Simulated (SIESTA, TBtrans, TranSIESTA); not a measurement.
# Green-function transport: Co chain with one bond drawn out by 0.3 Å, first of a series, part 3 of 4

Aim: the trend of the conductance over a series that starts from Co chain with one bond drawn out by 0.3 Å. The current runs along the third cell vector; the first and last atoms are layers of the leads.

SIESTA 5.4.2, TranSIESTA 5.4.2 and TBtrans 5.4.2; PBEsol, numerical atomic orbitals (DZP), PseudoDojo norm-conserving files converted to PSML; Green functions with half-infinite leads (the session's first sound run).

So far, conductance (G₀): step 4 (transmission at zero bias, case stretch 0.3 Å) 2.57; step 6 (another cell, case stretch 0.7 Å) 1.29.

## (8) T(E) at 0 V, case stretch 1.2 Å

This step: PBEsol, numerical atomic orbitals (DZP), PseudoDojo norm-conserving files converted to PSML; open system by non-equilibrium Green functions (TBtrans 5.4.2).

Contents of TBT.fdf:

```
TS.Voltage 0 eV
%block TBT.k
  1 0 0 0.0
  0 1 0 0.0
  0 0 1 0.0
%endblock TBT.k
%block TBT.Contour.line
  from -2.0125 eV to 2.0125 eV
  delta 0.025 eV
  method mid-rule
%endblock TBT.Contour.line
TBT.T.Bulk true
TBT.DOS.Gf true
TBT.T.Eig 3
TBT.Elecs.Eta 0.0001 eV
TBT.DOS.A true
TBT.Current.Orb true
%include DEV.fdf
```

Run with:

```sh
$ OMP_NUM_THREADS=1 mpirun -n 4 tbtrans TBT.fdf > s2.tbt0.out
```

The program printed:

```text
[set-up: chosen lines alone; mixer, timer, moment and ruler lines and repeats of a warning are left out throughout]
                           *  WELCOME TO TBtrans  *
reinit: Reading from file TBT.fdf
reinit: System Label: DEV
tbt: Number of transport k-points = 1
tbt: Electronic temperature (reference)             =  300.0000 K
tbt: No applied bias
tbt:           >> Electrodes <<
tbt: >> Left
tbt:   Chemical shift                               =    0.000000 eV
tbt:   Electronic temperature                       =  300.000000 K
[...]
Left principal cell is perfect!
 Right principal cell is perfect!
Region (4): [A]-device
  [ 5 -- 8 ]
  [ 1 -- 4 ]
  [ 5 -- 6 ]
  [ 9 -- 12 ]
  [ 7 -- 8 ]
Region (3): [TRI] device region
tbt: [memory] sum of electrode and sparse: 968.211 kB
tbt: Estimated file size of DEV.TBT_UP.nc: 2.536 MB
[...]
Currents (ensure entire Fermi function window):
Left -> Right, V [V] / I [A]:  0.00000     V /  0.00000     A
Left -> Right, V [V] / P [W]:  0.00000     V /  0.00000     W
[...]
tbt: Estimated file size of DEV.TBT_DN.nc: 2.536 MB
[...]
Currents (ensure entire Fermi function window):
Left -> Right, V [V] / I [A]:  0.00000     V /  0.00000     A
Left -> Right, V [V] / P [W]:  0.00000     V /  0.00000     W
```

Wall time 4.4 s (4 MPI ranks of Arm Neoverse V2, shared host); peak memory 0.2 GiB.

Each spin. Transmission against energy, zero at the Fermi level:

```
energy (eV)     up   down
     -2.000  0.667  0.323
     -1.900  0.699  0.348
     -1.800  0.726  0.373
     -1.700  0.749  0.401
     -1.600  0.769  0.455
     -1.500  0.785  0.493
     -1.400  0.798  0.561
     -1.300  0.808  0.573
     -1.200  0.815  0.581
     -1.100  0.819  0.591
     -1.000  0.821  0.605
     -0.900  0.817  0.620
     -0.800  0.818  0.639
     -0.700  0.828  0.657
     -0.600  0.839  0.677
     -0.500  0.849  0.703
     -0.400  0.858  0.724
     -0.300  0.868  0.749
     -0.200  0.877  0.773
     -0.100  0.887  0.803
      0.000  0.896  0.833
      0.100  0.905  0.864
      0.200  0.914  0.896
      0.300  0.923  0.930
      0.400  0.931  0.965
      0.500  0.940   1.00
      0.600  0.948   1.04
      0.700  0.956   1.07
      0.800  0.963   1.10
      0.900  0.970   1.13
      1.000  0.977   1.15
      1.100  0.983   1.15
      1.200  0.988   1.10
      1.300  0.993  0.988
      1.400  0.996  0.994
      1.500  0.999  0.998
      1.600  1.000  1.000
      1.700   1.11  1.000
      1.800   1.29  0.998
      1.900   1.41  0.994
      2.000   1.50   1.05
```

The conductance is 0.864 G0, 0.34 times that of the case stretch 0.3 Å. The largest eigenchannels at the Fermi level pass 0.90 and 0.81. By hand: Mott's formula S = −(π²k²T/3e) d ln T/dE has the factor 7.33 µV/K × eV at 300 K; T(−0.05 eV) = 1.709 and T(+0.05 eV) = 1.748 give a slope of 0.228 per eV and S ≈ -1.67 µV/K, against -1.67 from the full integral.

## (9) Self-consistent junction, 0 V, case stretch 1.8 Å

This step: PBEsol, numerical atomic orbitals (DZP), PseudoDojo norm-conserving files converted to PSML; open system by non-equilibrium Green functions (TranSIESTA 5.4.2).

Changed here: stretch 1.8 Å.

Contents of DEV.fdf:

```
SystemLabel DEV
NumberOfAtoms 12
NumberOfSpecies 1
%block ChemicalSpeciesLabel
  1 27 Co
%endblock ChemicalSpeciesLabel
LatticeConstant 1.0 Ang
%block LatticeVectors
  9.000000 0.000000 0.000000
  0.000000 9.000000 0.000000
  0.000000 0.000000 27.600000
%endblock LatticeVectors
AtomicCoordinatesFormat Ang
%block AtomicCoordinatesAndAtomicSpecies
  4.500000 4.500000 1.075000 1
  4.500000 4.500000 3.225000 1
  4.500000 4.500000 5.375000 1
  4.500000 4.500000 7.525000 1
  4.500000 4.500000 9.675000 1
  4.500000 4.500000 11.825000 1
  4.500000 4.500000 15.775000 1
  4.500000 4.500000 17.925000 1
  4.500000 4.500000 20.075000 1
  4.500000 4.500000 22.225000 1
  4.500000 4.500000 24.375000 1
  4.500000 4.500000 26.525000 1
%endblock AtomicCoordinatesAndAtomicSpecies
%block DM.InitSpin
  1 2.00
  2 2.00
  3 2.00
  4 2.00
  5 2.00
  6 2.00
  7 2.00
  8 2.00
  9 2.00
  10 2.00
  11 2.00
  12 2.00
%endblock DM.InitSpin
XC.Functional GGA
XC.Authors PBEsol
PAO.BasisSize DZP
PAO.EnergyShift 0.01 Ry
PAO.SplitNorm 0.15
Mesh.Cutoff 300 Ry
ElectronicTemperature 300 K
Spin polarized
MaxSCFIterations 200
SCF.MustConverge true
SCF.DM.Tolerance 0.002
SCF.H.Tolerance 0.03 eV
TS.SCF.DM.Tolerance 0.0001
TS.SCF.H.Tolerance 2.205e-04 Ry
SCF.Mixer.Method Pulay
SCF.Mixer.Weight 0.05
SCF.Mixer.History 10
WriteMullikenPop 1
%block kgrid.MonkhorstPack
  1 0 0 0.0
  0 1 0 0.0
  0 0 6 0.0
%endblock kgrid.MonkhorstPack
%block TS.Elecs
  Left
  Right
%endblock TS.Elecs
%block TS.Elec.Left
  HS ELEC.TSHS
  DM-init bulk
  chemical-potential Left
  semi-inf-direction -A3
  electrode-position 1
  bulk true
  Eta 0.0001 eV
  Out-of-core true
  tbt.Out-of-core false
%endblock TS.Elec.Left
%block TS.Elec.Right
  HS ELEC.TSHS
  DM-init bulk
  chemical-potential Right
  semi-inf-direction +A3
  electrode-position end -1
  bulk true
  Eta 0.0001 eV
  Out-of-core true
  tbt.Out-of-core false
%endblock TS.Elec.Right
%block TS.ChemPots
  Left
  Right
%endblock TS.ChemPots
%block TS.ChemPot.Left
  mu V/2
  contour.eq
    begin
      C-Left
      T-Left
    end
%endblock TS.ChemPot.Left
%block TS.Contour.C-Left
  part circle
  from -120.0 eV + V/2 to -10 kT + V/2
  points 40
  method g-legendre
%endblock TS.Contour.C-Left
%block TS.Contour.T-Left
  part tail
  from prev to inf
  points 10
  method g-fermi
%endblock TS.Contour.T-Left
%block TS.ChemPot.Right
  mu -V/2
  contour.eq
    begin
      C-Right
      T-Right
    end
%endblock TS.ChemPot.Right
%block TS.Contour.C-Right
  part circle
  from -120.0 eV - V/2 to -10 kT - V/2
  points 40
  method g-legendre
%endblock TS.Contour.C-Right
%block TS.Contour.T-Right
  part tail
  from prev to inf
  points 10
  method g-fermi
%endblock TS.Contour.T-Right
TS.Elecs.Neglect.Principal true
TS.Contours.Eq.Pole 2.5 eV
%block TS.Contours.nEq
  neq
%endblock TS.Contours.nEq
%block TS.Contour.nEq.neq
  part line
  from -|V|/2 - 5 kT to |V|/2 + 5 kT
  delta 0.02 eV
  method mid-rule
%endblock TS.Contour.nEq.neq
SaveElectrostaticPotential true
DM.UseSaveDM true
SolutionMethod transiesta
TS.Voltage 0 eV
TS.SCF.dQ.Converge false
TS.Contours.nEq.Eta 0.005 eV
```

Run with:

```sh
$ OMP_NUM_THREADS=1 mpirun -n 4 siesta DEV.fdf > s3.scf0.out
```

The program printed:

```text
[...]
initatomlists: Number of atoms, orbitals, and projectors:     12   228   216
siesta: k-grid: Number of k-points = 4
ts: Voltage                                         =    0.0000 Volts
Attempting to read DM, EDM from TSDE file... Failed...
Attempting to read DM from file... Failed...
InitMesh: MESH = 96 x 96 x 288 = 2654208
[...]
iscf     Eharris(eV)        E_KS(eV)     FreeEng(eV)     dDmax    Ef(eV) dHmax(eV)
[...]
ts-scf:   22   -60525.193050   -60525.193145   -60525.193145  0.000441 -3.400697  0.001632
[...]
ts-q:    67.420    67.393     0.588    67.393     0.588 -0.117E-01  0.279E+02
ts-scf:   25   -60525.193411   -60525.193235   -60525.193235  0.000033 -3.400697  0.000731
[...]
SCF Convergence by DM+H criterion
max |DM_out - DM_in|         :     0.0000325129
max |H_out - H_in|      (eV) :     0.0007306237
     Q(TS) - Q(dev)          :    -0.0117159744
SCF cycle converged after 25 iterations
Total charge                  [Q]  :    115.95221     88.03607    203.98828
Excess charge                [dQ]  : -1.17160E-02
siesta:         Total =  -49828.127350
siesta:         Fermi =      -3.400697
dhscf: Vacuum level (max, mean) =   -0.013711   -0.100557 eV
Job completed
```

Run time: 87 s. Hardware: 4 MPI ranks; peak memory 1.1 GiB.

Mulliken moment by atom:

```
atom  Mulliken moment (μB)
 Co1                  2.28
 Co2                  2.28
 Co3                  2.28
 Co4                  2.32
 Co5                  2.28
 Co6                  2.51
 Co7                  2.51
 Co8                  2.28
 Co9                  2.32
Co10                  2.28
Co11                  2.28
Co12                  2.28
```

The open region is not held to a fixed charge; it ends 0.012 electron under neutrality, which is small. The largest force on an atom between the electrode layers and over 3 Å from them is 1.7 eV/Å, so this geometry lies well off its minimum at this level.

## (10) Transmission at zero bias, case stretch 1.8 Å

This step: PBEsol, numerical atomic orbitals (DZP), PseudoDojo norm-conserving files converted to PSML; open system by non-equilibrium Green functions (TBtrans 5.4.2).

TBT.fdf is that of step 8.

Run with:

```sh
$ OMP_NUM_THREADS=1 mpirun -n 4 tbtrans TBT.fdf > s3.tbt0.out
```

The program printed:

```text
[set-up: chosen lines alone; mixer, timer, moment and ruler lines and repeats of a warning are left out throughout]
                           *  WELCOME TO TBtrans  *
reinit: Reading from file TBT.fdf
reinit: System Label: DEV
tbt: Number of transport k-points = 1
tbt: Electronic temperature (reference)             =  300.0000 K
tbt: No applied bias
tbt:           >> Electrodes <<
tbt: >> Left
tbt:   Chemical shift                               =    0.000000 eV
tbt:   Electronic temperature                       =  300.000000 K
[...]
Left principal cell is perfect!
 Right principal cell is perfect!
Region (4): [A]-device
  [ 5 -- 8 ]
  [ 1 -- 4 ]
  [ 5 -- 6 ]
  [ 9 -- 12 ]
  [ 7 -- 8 ]
Region (3): [TRI] device region
tbt: [memory] sum of electrode and sparse: 954.602 kB
tbt: Estimated file size of DEV.TBT_UP.nc: 2.370 MB
[...]
Currents (ensure entire Fermi function window):
Left -> Right, V [V] / I [A]:  0.00000     V /  0.00000     A
Left -> Right, V [V] / P [W]:  0.00000     V /  0.00000     W
[...]
tbt: Estimated file size of DEV.TBT_DN.nc: 2.370 MB
[...]
Currents (ensure entire Fermi function window):
Left -> Right, V [V] / I [A]:  0.00000     V /  0.00000     A
Left -> Right, V [V] / P [W]:  0.00000     V /  0.00000     W
```

The job ended after 4.3 s (4 MPI ranks; peak memory 0.2 GiB).

Each spin. Transmission against energy, zero at the Fermi level:

```
energy (eV)     up    down
     -2.000  0.259  0.0859
     -1.800  0.302   0.107
     -1.600  0.345   0.135
     -1.400  0.387   0.203
     -1.200  0.425   0.226
     -1.000  0.458   0.247
     -0.800  0.481   0.275
     -0.600  0.511   0.308
     -0.400  0.541   0.349
     -0.200  0.572   0.393
      0.000  0.604   0.446
      0.200  0.638   0.502
      0.400  0.675   0.561
      0.600  0.713   0.622
      0.800  0.752   0.684
      1.000  0.794   0.745
      1.200  0.835   0.799
      1.400  0.876   0.843
      1.600  0.915   0.895
      1.800   1.01   0.939
      2.000   1.10   0.982
```

The conductance is 0.525 G0, 0.20 times that of the case stretch 0.3 Å. The largest eigenchannels at the Fermi level pass 0.60 and 0.44.

## (11) The junction at zero bias, case stretch 2.5 Å

This step: PBEsol, numerical atomic orbitals (DZP), PseudoDojo norm-conserving files converted to PSML; open system by non-equilibrium Green functions (TranSIESTA 5.4.2).

Changed here: stretch 2.5 Å.

DEV.fdf, as its differences from that of step 9:

```diff
@@ -10,3 +10,3 @@
   0.000000 9.000000 0.000000
-  0.000000 0.000000 27.600000
+  0.000000 0.000000 28.300000
 %endblock LatticeVectors
@@ -20,8 +20,8 @@
   4.500000 4.500000 11.825000 1
-  4.500000 4.500000 15.775000 1
-  4.500000 4.500000 17.925000 1
-  4.500000 4.500000 20.075000 1
-  4.500000 4.500000 22.225000 1
-  4.500000 4.500000 24.375000 1
-  4.500000 4.500000 26.525000 1
+  4.500000 4.500000 16.475000 1
+  4.500000 4.500000 18.625000 1
+  4.500000 4.500000 20.775000 1
+  4.500000 4.500000 22.925000 1
+  4.500000 4.500000 25.075000 1
+  4.500000 4.500000 27.225000 1
 %endblock AtomicCoordinatesAndAtomicSpecies
```

Run with:

```sh
$ OMP_NUM_THREADS=1 mpirun -n 4 siesta DEV.fdf > s4.scf0.out
```

The program printed:

```text
[...]
initatomlists: Number of atoms, orbitals, and projectors:     12   228   216
siesta: k-grid: Number of k-points = 4
ts: Voltage                                         =    0.0000 Volts
Attempting to read DM, EDM from TSDE file... Failed...
Attempting to read DM from file... Failed...
InitMesh: MESH = 96 x 96 x 300 = 2764800
[...]
iscf     Eharris(eV)        E_KS(eV)     FreeEng(eV)     dDmax    Ef(eV) dHmax(eV)
[...]
ts-scf:   15   -60524.698786   -60524.718813   -60524.718813  0.007039 -3.366550  0.008075
[...]
ts-q:    67.420    67.393     0.589    67.393     0.589 -0.862E-02  0.279E+02
ts-scf:   18   -60524.720105   -60524.720587   -60524.720587  0.000099 -3.366550  0.002649
[...]
SCF Convergence by DM+H criterion
max |DM_out - DM_in|         :     0.0000988782
max |H_out - H_in|      (eV) :     0.0026485306
     Q(TS) - Q(dev)          :    -0.0086163940
SCF cycle converged after 18 iterations
Total charge                  [Q]  :    115.96928     88.02210    203.99138
Excess charge                [dQ]  : -8.61639E-03
siesta:         Total =  -49827.654702
siesta:         Fermi =      -3.366550
dhscf: Vacuum level (max, mean) =   -0.013658   -0.131780 eV
Job completed
```

Run time: 36 s. Hardware: 4 MPI ranks; peak memory 1.1 GiB.

Mulliken moment by atom:

```
atom  Mulliken moment (μB)
 Co1                  2.28
 Co2                  2.28
 Co3                  2.28
 Co4                  2.32
 Co5                  2.28
 Co6                  2.52
 Co7                  2.52
 Co8                  2.28
 Co9                  2.32
Co10                  2.28
Co11                  2.28
Co12                  2.28
```

The open region is not held to a fixed charge; it ends 0.0086 electron under neutrality, which is small. The largest force on an atom between the electrode layers and over 3 Å from them is 2.1 eV/Å, so this geometry lies well off its minimum at this level.

## (12) Transmission at zero bias, case stretch 2.5 Å

This step: PBEsol, numerical atomic orbitals (DZP), PseudoDojo norm-conserving files converted to PSML; open system by non-equilibrium Green functions (TBtrans 5.4.2).

TBT.fdf is that of step 10.

Run with:

```sh
$ OMP_NUM_THREADS=1 mpirun -n 4 tbtrans TBT.fdf > s4.tbt0.out
```

The program printed:

```text
[set-up: chosen lines alone; mixer, timer, moment and ruler lines and repeats of a warning are left out throughout]
                           *  WELCOME TO TBtrans  *
reinit: Reading from file TBT.fdf
reinit: System Label: DEV
tbt: Number of transport k-points = 1
tbt: Electronic temperature (reference)             =  300.0000 K
tbt: No applied bias
tbt:           >> Electrodes <<
tbt: >> Left
tbt:   Chemical shift                               =    0.000000 eV
tbt:   Electronic temperature                       =  300.000000 K
[...]
Left principal cell is perfect!
 Right principal cell is perfect!
Region (4): [A]-device
  [ 5 -- 8 ]
  [ 1 -- 4 ]
  [ 5 -- 6 ]
  [ 9 -- 12 ]
  [ 7 -- 8 ]
Region (4): [TRI] device region
tbt: [memory] sum of electrode and sparse: 935.609 kB
tbt: Estimated file size of DEV.TBT_UP.nc: 2.139 MB
[...]
Currents (ensure entire Fermi function window):
Left -> Right, V [V] / I [A]:  0.00000     V /  0.00000     A
Left -> Right, V [V] / P [W]:  0.00000     V /  0.00000     W
[...]
tbt: Estimated file size of DEV.TBT_DN.nc: 2.139 MB
[...]
Currents (ensure entire Fermi function window):
Left -> Right, V [V] / I [A]:  0.00000     V /  0.00000     A
Left -> Right, V [V] / P [W]:  0.00000     V /  0.00000     W
```

Run time: 4.3 s. Hardware: 4 MPI ranks; peak memory 0.21 GiB.

Each spin. Transmission against energy, zero at the Fermi level:

```
energy (eV)      up    down
     -2.000  0.0758  0.0141
     -1.900  0.0839  0.0162
     -1.800  0.0944  0.0186
     -1.700   0.104  0.0216
     -1.600   0.114  0.0254
     -1.500   0.123  0.0310
     -1.400   0.132  0.0600
     -1.300   0.140  0.0647
     -1.200   0.147  0.0651
     -1.100   0.154  0.0661
     -1.000   0.160  0.0681
     -0.900   0.167  0.0708
     -0.800   0.172  0.0744
     -0.700   0.177  0.0787
     -0.600   0.182  0.0837
     -0.500   0.188  0.0900
     -0.400   0.194  0.0963
     -0.300   0.200   0.104
     -0.200   0.207   0.111
     -0.100   0.214   0.121
      0.000   0.222   0.130
      0.100   0.230   0.141
      0.200   0.239   0.151
      0.300   0.249   0.163
      0.400   0.259   0.174
      0.500   0.270   0.185
      0.600   0.282   0.197
      0.700   0.296   0.208
      0.800   0.310   0.221
      0.900   0.325   0.233
      1.000   0.341   0.247
      1.100   0.359   0.262
      1.200   0.378   0.279
      1.300   0.398   0.306
      1.400   0.420   0.332
      1.500   0.444   0.360
      1.600   0.469   0.389
      1.700   0.499   0.419
      1.800   0.533   0.451
      1.900   0.567   0.485
      2.000   0.602   0.521
```

The conductance is 0.176 G0, 0.068 times that of the case stretch 0.3 Å. The largest eigenchannels at the Fermi level pass 0.22 and 0.13.

## (13) The junction at zero bias, case stretch 3.2 Å

This step: PBEsol, numerical atomic orbitals (DZP), PseudoDojo norm-conserving files converted to PSML; open system by non-equilibrium Green functions (TranSIESTA 5.4.2).

Changed here: stretch 3.2 Å.

DEV.fdf, as its differences from that of step 11:

```diff
@@ -10,3 +10,3 @@
   0.000000 9.000000 0.000000
-  0.000000 0.000000 28.300000
+  0.000000 0.000000 29.000000
 %endblock LatticeVectors
@@ -20,8 +20,8 @@
   4.500000 4.500000 11.825000 1
-  4.500000 4.500000 16.475000 1
-  4.500000 4.500000 18.625000 1
-  4.500000 4.500000 20.775000 1
-  4.500000 4.500000 22.925000 1
-  4.500000 4.500000 25.075000 1
-  4.500000 4.500000 27.225000 1
+  4.500000 4.500000 17.175000 1
+  4.500000 4.500000 19.325000 1
+  4.500000 4.500000 21.475000 1
+  4.500000 4.500000 23.625000 1
+  4.500000 4.500000 25.775000 1
+  4.500000 4.500000 27.925000 1
 %endblock AtomicCoordinatesAndAtomicSpecies
```

Run with:

```sh
$ OMP_NUM_THREADS=1 mpirun -n 4 siesta DEV.fdf > s5.scf0.out
```

The program printed:

```text
[...]
initatomlists: Number of atoms, orbitals, and projectors:     12   228   216
siesta: k-grid: Number of k-points = 4
ts: Voltage                                         =    0.0000 Volts
Attempting to read DM, EDM from TSDE file... Failed...
Attempting to read DM from file... Failed...
InitMesh: MESH = 96 x 96 x 320 = 2949120
[...]
iscf     Eharris(eV)        E_KS(eV)     FreeEng(eV)     dDmax    Ef(eV) dHmax(eV)
[...]
ts-scf:   24   -60524.551679   -60524.553489   -60524.553489  0.002833 -3.363992  0.003650
[...]
ts-q:    67.413    67.393     0.591    67.393     0.591 -0.124E-01  0.280E+02
ts-scf:   27   -60524.554697   -60524.554610   -60524.554610  0.000043 -3.363992  0.002487
[...]
SCF Convergence by DM+H criterion
max |DM_out - DM_in|         :     0.0000431074
max |H_out - H_in|      (eV) :     0.0024871495
     Q(TS) - Q(dev)          :    -0.0123538453
SCF cycle converged after 27 iterations
Total charge                  [Q]  :    115.97051     88.01714    203.98765
Excess charge                [dQ]  : -1.23538E-02
siesta:         Total =  -49827.488725
siesta:         Fermi =      -3.363992
dhscf: Vacuum level (max, mean) =   -0.013638   -0.168021 eV
Job completed
```

Elapsed: 49 s, on 4 MPI ranks; peak memory 1.1 GiB.

Mulliken moment by atom:

```
atom  Mulliken moment (μB)
 Co1                  2.28
 Co2                  2.28
 Co3                  2.28
 Co4                  2.33
 Co5                  2.28
 Co6                  2.51
 Co7                  2.51
 Co8                  2.28
 Co9                  2.33
Co10                  2.28
Co11                  2.28
Co12                  2.28
```

The open region is not held to a fixed charge; it ends 0.012 electron under neutrality, which is small. The largest force on an atom between the electrode layers and over 3 Å from them is 2.2 eV/Å, so this geometry lies well off its minimum at this level.

(Continued in part 4 of 4.)

[Logs are printed without paths, hosts, clocks, repeated set-up lines and the standing remarks that a program may print on its own settings, such as how far it seeks lower states.]

[Hosts, paths, dates, database ids (printed as entryN), source tags and the programs' standing remarks are cut or masked in the printed files.]

[The hand estimate by Mott's formula is printed only where it lies within 25 % of the full integral.]
